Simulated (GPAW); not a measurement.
# Calculated records

### 1T-HfTe2 monolayer: simulated STM images

The cell holds 3 atoms: 2 Te and 1 Hf. Its edges and angles: a = 3.976 Å, b = 3.976 Å, c = 21.537 Å, α = 90.0°, β = 90.0°, γ = 120.0°. Vacuum lies along c.

```xyz
3
Lattice="3.9765 0.0000 0.0000 -1.9882 3.4437 0.0000 0.0000 0.0000 21.5368" Properties=species:S:1:pos:R:3
Te    1.9882    1.1479    9.0000
Hf    0.0000    0.0000   10.7684
Te    0.0000    2.2958   12.5368
```

```
method                              : GPAW, PAW setups; slab in vacuum (and 1 further level or step)
program                             : GPAW 26.7.0
settings of one run                 : mode pw, cutoff 400 eV, PBE, k mesh (9, 9), fermi-dirac smearing, smearing width 0.05 eV, nbands 160, dipole on, probe 6.8 Å, height 3 Å, vac 9 Å, STM (-0.5, 0.5) V
cost                                : 2 runs, 5.9 min in all on 1 thread of Intel Xeon Platinum 8488C (Sapphire Rapids), shared host (the runs of this entry)
notes                               : The layer’s cell and atoms come from the relaxation; spin-orbit coupling and temperature are left out.
work function, upper and lower face : 4.778 and 4.769 eV
dipole along the normal             : -0.0013 e Å, near the numerical noise
corrugation at 0.5 V                : 0.960 Å
```

At 0.5 V the tip height varies by 0.96 Å over the cell. Negative sample bias images filled states, positive bias empty ones. The images are of Tersoff-Hamann type: an s-wave tip, no tip-sample forces, heights closer than in a microscope.

[Logs are printed without paths, hosts, clocks, repeated set-up lines and the standing remarks that a program may print on its own settings, such as how far it seeks lower states.]

[Hosts, paths, dates, database ids (printed as entryN), source tags and the programs' standing remarks are cut or masked in the printed files.]
